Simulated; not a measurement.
# Metal on semiconductor: SiC/ZrN, part 3 of 5

Wanted: barrier heights, local density of states and T(E) for SiC/ZrN. The semiconductor is SiC zinc blende(111), undoped, with its far face capped by hydrogen, and the metal is ZrN rock salt(111), with SiC wurtzite(0001) between them (whole bilayers). After relaxation the nearest pair at the metal is N–Si at 1.75 Å, along the normal. The common net has a side of 3.097 Å, which strains the semiconductor by +0.0 %, the layer between by +0.2 % and the metal by -4.8 %, against typed lattice constants near PBE's. The first steps treat the bulk crystals alone.

PBE DFT, plane waves, PAW files (the session's first sound run).

So far. Step 4 (Relaxation): The largest force component on a free atom ends at 0.031 eV/Å. The work functions of the outer faces are 3.06 and 7.21 eV.

## 5. The contact's transmission, atomic planes in the barrier 8, gap between the electrodes 11.89 Å

This step: PBE DFT, plane waves, PAW files; ballistic transmission by layer matching between semi-infinite leads.

System of this step: SiC/ZrN. The cell holds 36 atoms: 11 C, 11 Si, 7 N, 6 Zr and 1 H. Cell: a = 3.097 Å, b = 3.097 Å, c = 59.046 Å, α = 90.0°, β = 90.0°, γ = 120.0°. Regions: left electrode, 14 atoms (7 C and 7 Si); barrier, 8 atoms (4 C and 4 Si); right electrode, 13 atoms (7 N and 6 Zr). Vacuum lies along c.

The semiconductor is one lead and the metal the other. The lead's open channels mark its band edges against the Fermi level.

File input.yaml:

```yaml
crystal:
  lattice:
    - [3.097, 0.0, 0.0]
    - [-1.5485, 2.6820806755, 0.0]
    - [0.0, 0.0, 59.0459824731]
  atoms:
    - { symbol: C, position: [0.66666667, 0.33333333, 0.1371812215] }
    - { symbol: Si, position: [0.0, 0.0, 0.1478865957] }
    - { symbol: C, position: [0.0, 0.0, 0.1800066996] }
    - { symbol: Si, position: [0.33333333, 0.66666667, 0.1907120738] }
    - { symbol: C, position: [0.33333333, 0.66666667, 0.2228321777] }
    - { symbol: Si, position: [0.66666667, 0.33333333, 0.2335375519] }
    - { symbol: C, position: [0.66666667, 0.33333333, 0.2656576559] }
    - { symbol: Si, position: [0.0, 0.0, 0.27636303] }
    - { symbol: C, position: [0.0, 0.0, 0.308483134] }
    - { symbol: Si, position: [0.33333333, 0.66666667, 0.3191885082] }
    - { symbol: C, position: [0.33333333, 0.66666667, 0.3513086121] }
    - { symbol: Si, position: [0.66666667, 0.33333333, 0.3620139863] }
    - { symbol: C, position: [0.66666667, 0.33333333, 0.3941273385] }
    - { symbol: Si, position: [0.0, 0.0, 0.4048276414] }
    - { symbol: C, position: [0.0, 0.0, 0.4369382305] }
    - { symbol: Si, position: [0.33333333, 0.66666667, 0.4477219412] }
    - { symbol: C, position: [0.33333333, 0.66666667, 0.4799176341] }
    - { symbol: Si, position: [0.0, 0.0, 0.4906822692] }
    - { symbol: C, position: [0.0, 0.0, 0.5228716936] }
    - { symbol: Si, position: [0.33333333, 0.66666667, 0.5336625605] }
    - { symbol: C, position: [0.33333333, 0.66666667, 0.5658820414] }
    - { symbol: Si, position: [0.0, 0.0, 0.5765263087] }
    - { symbol: "N", position: [0.0, 0.0, 0.6061400367] }
    - { symbol: Zr, position: [0.33333333, 0.66666667, 0.6266931067] }
    - { symbol: "N", position: [0.66666667, 0.33333333, 0.6479539312] }
    - { symbol: Zr, position: [0.0, 0.0, 0.6713033708] }
    - { symbol: "N", position: [0.33333333, 0.66666667, 0.6946528104] }
    - { symbol: Zr, position: [0.66666667, 0.33333333, 0.71800225] }
    - { symbol: "N", position: [0.0, 0.0, 0.7413516896] }
    - { symbol: Zr, position: [0.33333333, 0.66666667, 0.7647011292] }
    - { symbol: "N", position: [0.66666667, 0.33333333, 0.7880505688] }
    - { symbol: Zr, position: [0.0, 0.0, 0.8114000083] }
    - { symbol: "N", position: [0.33333333, 0.66666667, 0.8347494479] }
    - { symbol: Zr, position: [0.66666667, 0.33333333, 0.8580988875] }
    - { symbol: "N", position: [0.0, 0.0, 0.8814483271] }
    - { symbol: H, position: [0.66666667, 0.33333333, 0.1185516729] }
kpoints:
  mp_grid: { grid: [12, 12, 1] }
scf:
  occupations: { method: fermi_dirac, width: 0.1 }
  max_iter: 150
hamiltonian:
  xc: pbe
efield:
  axis: 3
  dipole_correction: true
output:
  transmission:
    kmesh: [18, 18]
    e_range: [-2.5, 2.5]
    de: 0.05
    leads: [[5, 7], [28, 30]]
  dos: { projected: true, e_range: [-6, 5], de: 0.05 }
  write_potential: true
  write_density: true
  volumetric_format: npy
  elf: true
```

Launch:

```sh
dft run input.yaml --threads 4 --pin off --max-ram 16384MiB --backend cpu --events-out ev --progress --plain --runs-dir out
```

Numbers of over 12 decimals in the logs are rounded to 6 here.

Output:

```text
[...]
Crystal: 36 atoms, lattice volume = 490.460 Å³
Basis set: ecut = 420 eV, 9533 PW (Γ)
Bands: 134, of which v1, the nominal top of the filled ones, is band 98 counted from 1 (97 counted from 0)
Symmetry: 6 space group operations
[...]
k-points: 19 of 144 (time reversal used)
[...]
SCF iter   1: F=—  HF=-37584.202864 eV  |F-HF|=—  |Δ(HF+E_count)|=         —  Δρ=1.16e-2  dr2=8.17e1  ethr=1.77e-3  p=-0.169 e·Å  D=-6.25e-2 V/Å  ΔV_dip=3.69 eV  dr2_dipole=1.11e2  V_vac-E_F(+/−)=7.82/4.13 eV  ⟨swp⟩=7.6  Hψ=12830  notcnv=0  defer=220
[...]
SCF iter  19: F=-37583.739801 eV  HF=-37583.739801 eV  |F-HF|=5.01e-8  |Δ(HF+E_count)|=   8.11e-9  Δρ=2.13e-6  dr2=7.56e-8  ethr=5.10e-11  p=-0.226 e·Å  D=-8.32e-2 V/Å  ΔV_dip=4.91 eV  dr2_dipole=3.02e-11  V_vac-E_F(+/−)=8.11/3.20 eV  ⟨swp⟩=18.4  Hψ=12783  notcnv=0
WARN: efield: at this solve's end the planar-averaged density reaches 2.38e-5 e/Å³ inside the ramp window [0.9331, 0.0669] (bound 1e-5 e/Å³); the window's nearer edge stands 3.05 Å from this solve's nearest atom along the axis. Its work functions, free energy, forces, stress, dipole, levels and responses can be off, and this figure does not tell by how much. A short vacuum, a low `basis.ecutwfc` or `basis.ecutrho_ratio` and negative occupations (`scf.occupations.method`) can put density there. See the manual's quickstart, § The vacuum guard
SCF 1 converged in 19 iterations: F = -37583.739801 eV  dr2 = 7.56e-8
[...]
transmission: 183 of 1813 steps passed
transmission: 364 of 1813 steps passed
[...]
transmission: 1813 of 1813 steps passed
WARN: The output density's exchange-correlation potential varies sharply where the density is thin. Do not read a vacuum level from v_tot or v_xc, or from such a field of the output density. On a cell that repeats whose density bears no net charge and no dipole along the vacuum's axis use v_es (v_loc + v_h of the components); under efield.dipole_correction with no amplitude use v_es + v_field, which holds any externa [...]
SCF converged after 19 iterations
Free energy (F): -37583.739801 eV
[...]
Internal energy: -37583.570130 eV  (E = F + TS)
E sigma→0 (E₀):  -37583.654966 eV
Entropy (-TS):   -0.169672 eV (-4.713 meV/atom)
Fermi energy:    8.773980 eV
Dipole field:    D = -0.083214 V/Å  (p = -0.225547 e·Å, saw-weighted, corrected)
Work function:   Φ+ = 8.1103 eV   Φ− = 3.1968 eV
[...]
Vacuum region:   at the solve's end the planar-averaged density reaches 2.38e-5 e/Å³ inside the ramp window [0.9331, 0.0669] (bound 1e-5 e/Å³)
[...]
--- Band table (eV; the first three rows and the last of 19) ---
  k-point 0: bands = [... 94 lower, 8.1479, 8.5365, 8.5365, 8.8946, 9.0552, 9.0552, 9.5565, 9.5565, ... 32 higher]
  k-point 1: bands = [... 94 lower, 8.0568, 8.5131, 8.5330, 8.7787, 9.1416, 9.1855, 9.3549, 9.7402, ... 32 higher]
  k-point 2: bands = [... 94 lower, 7.6550, 8.0906, 8.5355, 8.5887, 9.1117, 9.4188, 9.6583, 9.8191, ... 32 higher]
  k-point 18: bands = [... 94 lower, 7.8846, 8.1657, 9.7818, 9.8717, 9.9160, 10.2299, 10.3831, 10.8007, ... 32 higher]
--- Transmission ---
  basis      : 73 plane waves across, 49 finite elements along
  points     : 37, standing for a mesh of 18 x 18
  energies   : 101 from -2.500000 to 2.500000 eV about the Fermi level, 0.050000 eV apart; the leads are filled to 0.000000 eV, and channels, transmission and decay are at 0.000000 eV
  crystal 0  : C1Si1, at the sites [5, 7], period 2.5287 Å, over 21.49 Å; its Hamiltonian steps by up to 2.9 meV
    offset         : up to 0.0000 Å between an atom of the period and one for which it stands
    channels       : 0.000000e0 a spin
    conductance    : none, the energies end too early or step too widely for 300 K: set another output.transmission.e_range or a lower de, or, where they end at an eighth of basis.ecutwfc, a higher one
    slowest decay  : 0.1559 /Å at (0.5000, 0.0000)
  crystal 1  : N1Zr1, at the sites [28, 30], period 2.7574 Å, over 15.17 Å; its Hamiltonian steps by up to 81.7 meV: too much for a lead, lay more layers or, if its atoms are ordered, name the step of that order
[...]
channels       : 1.129630e0 a spin
[...]
slowest decay  : 0.0936 /Å at (0.2778, 0.2778)
  junction   : crystal 0 to crystal 1, 19.48 to 42.57 Å
    transmission   : 0.000000e0 a spin
[...]
```

The job ended after 2.5 min (4 threads of Arm Neoverse V2, shared host; peak memory 2.5 GiB; 9.6 min of CPU time).

In the SCF lines HF is the Harris–Foulkes energy and dr2 the Hartree energy of the density residual, in eV; the loop may stop once dr2 is under the threshold and the program's other checks hold. Hψ counts applications of the Hamiltonian.

This step gave:

```yaml
free_energy: -37583.7398 eV
fermi_energy: 8.774 eV
level_to_which_the_leads_are_filled: 0 eV from the Fermi level
transmission_at_the_fermi_level_a_spin_zone_mean: 0
channels_of_the_lower_lead: 0
channels_of_the_upper_lead: 1.130
potential_step_in_the_lower_lead: 2.9 meV
potential_step_in_the_upper_lead: 81.7 meV
```

One spin. Transmission, zone mean against energy, zero at the Fermi level:

```csv
energy (eV),"transmission, zone mean"
-2.50,0.106
-2.35,0.120
-2.30,0.123
-2.25,0.117
-2.10,0.0721
-1.95,0.0725
-1.80,0.0177
-1.70,0.0199
-1.55,0.0223
-1.40,0.00386
-1.35,0.0344
-1.30,0.00653
-1.15,4.5e-4
-1.00,0
-0.90,0
-0.75,0
-0.60,0
-0.45,0
-0.35,0
-0.20,0
-0.05,0
0.00,0
0.05,0
0.20,0
0.35,0
0.45,4.0e-5
0.60,2.2e-4
0.75,4.2e-4
0.90,7.3e-4
1.00,9.4e-4
1.15,0.00130
1.30,0.00166
1.40,0.00195
1.55,0.00275
1.70,0.00292
1.80,0.00305
1.95,0.00426
2.10,0.00854
2.25,0.0106
2.35,0.0195
2.50,0.0378
```

One spin. The open channels, zone mean by energy, zero at the Fermi level:

```csv
energy (eV),lower lead,upper lead
-2.50,1.47,0.201
-2.35,1.35,0.231
-2.25,1.32,0.25
-2.10,1.13,0.324
-1.95,0.935,0.417
-1.80,0.75,0.417
-1.70,0.620,0.454
-1.55,0.472,0.565
-1.40,0.361,0.620
-1.30,0.287,0.657
-1.15,0.157,0.698
-1.00,0,0.772
-0.90,0,0.864
-0.75,0,0.957
-0.60,0,0.994
-0.45,0,1.03
-0.35,0,1.05
-0.20,0,1.05
-0.05,0,1.07
0.00,0,1.13
0.05,0,1.17
0.20,0,1.30
0.35,0,1.44
0.45,0.00926,1.48
0.60,0.0648,1.52
0.75,0.0648,1.61
0.90,0.120,1.61
1.00,0.139,1.65
1.15,0.176,1.56
1.30,0.213,1.72
1.40,0.213,1.63
1.55,0.306,1.78
1.70,0.343,1.69
1.80,0.343,1.69
1.95,0.398,1.75
2.10,0.472,1.90
2.25,0.528,1.96
2.35,0.602,1.90
2.50,0.602,1.85
```

Projected DOS an atom over height of the atomic layer and energy from the Fermi level. Layers: H C Si C Si C Si C Si C Si C Si C Si C Si C Si C Si C Si N Zr N Zr N Zr N Zr N Zr N Zr N; projections on atoms miss part of the total, and the computed bands can run out at the top of the range; a column is the mean of 3 neighbouring layers, the last of those left over.

Ten even steps from '_' (0.00 states/eV) to '@' (1.67 states/eV), each cell a mean:
```
....::..::..::..++--++::
............::..**==##::
....::..::......++==++::
..__..__........++::++--
__________....__==--==::
________________==::--..
________________--::--..
________________::..--__
________________::..--..
________________....::..
________________....::##
________________..__..==
______..__..__........--
..::..::..::..==..____::
..--::--::--::--..____==
::--::--::==----..______
::--::--::--::--....____
::------::--::--..--::::
..--::--::::::----++====
..::::::::::..::**@@##==
::::::::..::..::****++--
::....::..::..::--==--..
```
Columns: height of the atomic layer (Å) from 7.94 to 50.7 (not evenly spaced); rows upwards: energy from the Fermi level (eV) from -6 to 5.

ELF in the ca plane at fractional y = 0.333, with atoms of C and Si and N and Zr and H within 0.2 Å of it. It is the smooth field of the valence electrons, not physical close to the nuclei.

Ten even steps from '0' (0.02) to '9' (0.92), each cell a mean:
```
21124542113454211345411233101368741111321477
00000110000111000011100001113786774211114867
00000000000000000000000000014871586321115823
00001110000111000011100011112687874111113777
21235652123565212356421243111257731111331366
43468984346898434789732565223213212322564111
53579995357998535799843576334211114532576311
42368984246897424689732465222123312322563111
```
Columns run along c (16.0 Å, from fractional 0.46 to 0.73 of the cell), rows up along a (3.1 Å). Atoms in or near the plane, at fractional coordinates: N at (0.65, 0.67), Zr at (0.72, 0.67).

Electrostatic potential energy in the ca plane at fractional y = 0.333, with atoms of C and Si and N and Zr and H within 0.2 Å of it. With pseudopotentials it is smooth inside the atoms' cores, unlike the true potential.

Ten even steps from '0' (-43 eV) to '9' (14 eV), each cell a mean:
```
99999999999999999999987889999998999875468887
99999999999999999986741379999999999840026730
99999999999999999961410069999999999730005610
99999999999999999987751489999999999851026741
99999999999999999999988889999988899986578988
99999999999999999999998878899877899988889998
99999999999999999999998777898877789988999998
99999999999999999999998878999887899988889998
```
Columns run along c (16.0 Å, from fractional 0.00 to 0.27 of the cell; values clipped at the 3rd and 97th percentile), rows up along a (3.1 Å). Atoms in or near the plane, at fractional coordinates: C at (0.14, 0.67), Si at (0.23, 0.67), C at (0.27, 0.67), H at (0.12, 0.67).

Valence density in the ca plane at fractional y = 0.333, with atoms of C and Si and N and Zr and H within 0.2 Å of it. It is the smooth field of the valence electrons, not physical close to the nuclei.

Values in e/Å³, 5 rows by 16 columns, each cell a mean:
```
0.0 0.0 0.0 0.0 0.0 0.0 0.1 0.6 1.0 0.2 0.2 0.2 0.2 0.4 0.4 0.9
0.0 0.0 0.0 0.0 0.0 0.0 0.3 1.6 1.5 0.2 0.1 0.1 0.1 0.2 0.5 1.5
0.0 0.0 0.0 0.0 0.0 0.0 0.1 0.6 1.0 0.2 0.2 0.2 0.2 0.4 0.4 0.9
0.0 0.0 0.0 0.0 0.0 0.0 0.0 0.1 0.4 0.2 0.5 0.5 0.2 0.5 0.2 0.3
0.0 0.0 0.0 0.0 0.0 0.0 0.0 0.1 0.4 0.2 0.5 0.5 0.2 0.5 0.2 0.3
```
Columns run along c (16.0 Å, from fractional 0.00 to 0.27 of the cell), rows up along a (3.1 Å). Atoms in or near the plane, at fractional coordinates: C at (0.14, 0.67), Si at (0.23, 0.67), C at (0.27, 0.67), H at (0.12, 0.67).

The semiconductor's channels close between -1.05 and +0.40 eV. In the worse lead the potential repeats within 82 meV, which the program flags as too much for a lead, so the metal lead, which has this step, is on the short side. At one or more of this run's solves the program warned of density in the dipole ramp over its bound, where dipole, forces and levels can be off.

[end of part 3 of 5]

[Logs are printed without paths, hosts, clocks, repeated set-up lines and the standing remarks that a program may print on its own settings, such as how far it seeks lower states.]

[Hosts, paths, dates, database ids (printed as entryN), source tags and the programs' standing remarks are cut or masked in the printed files.]
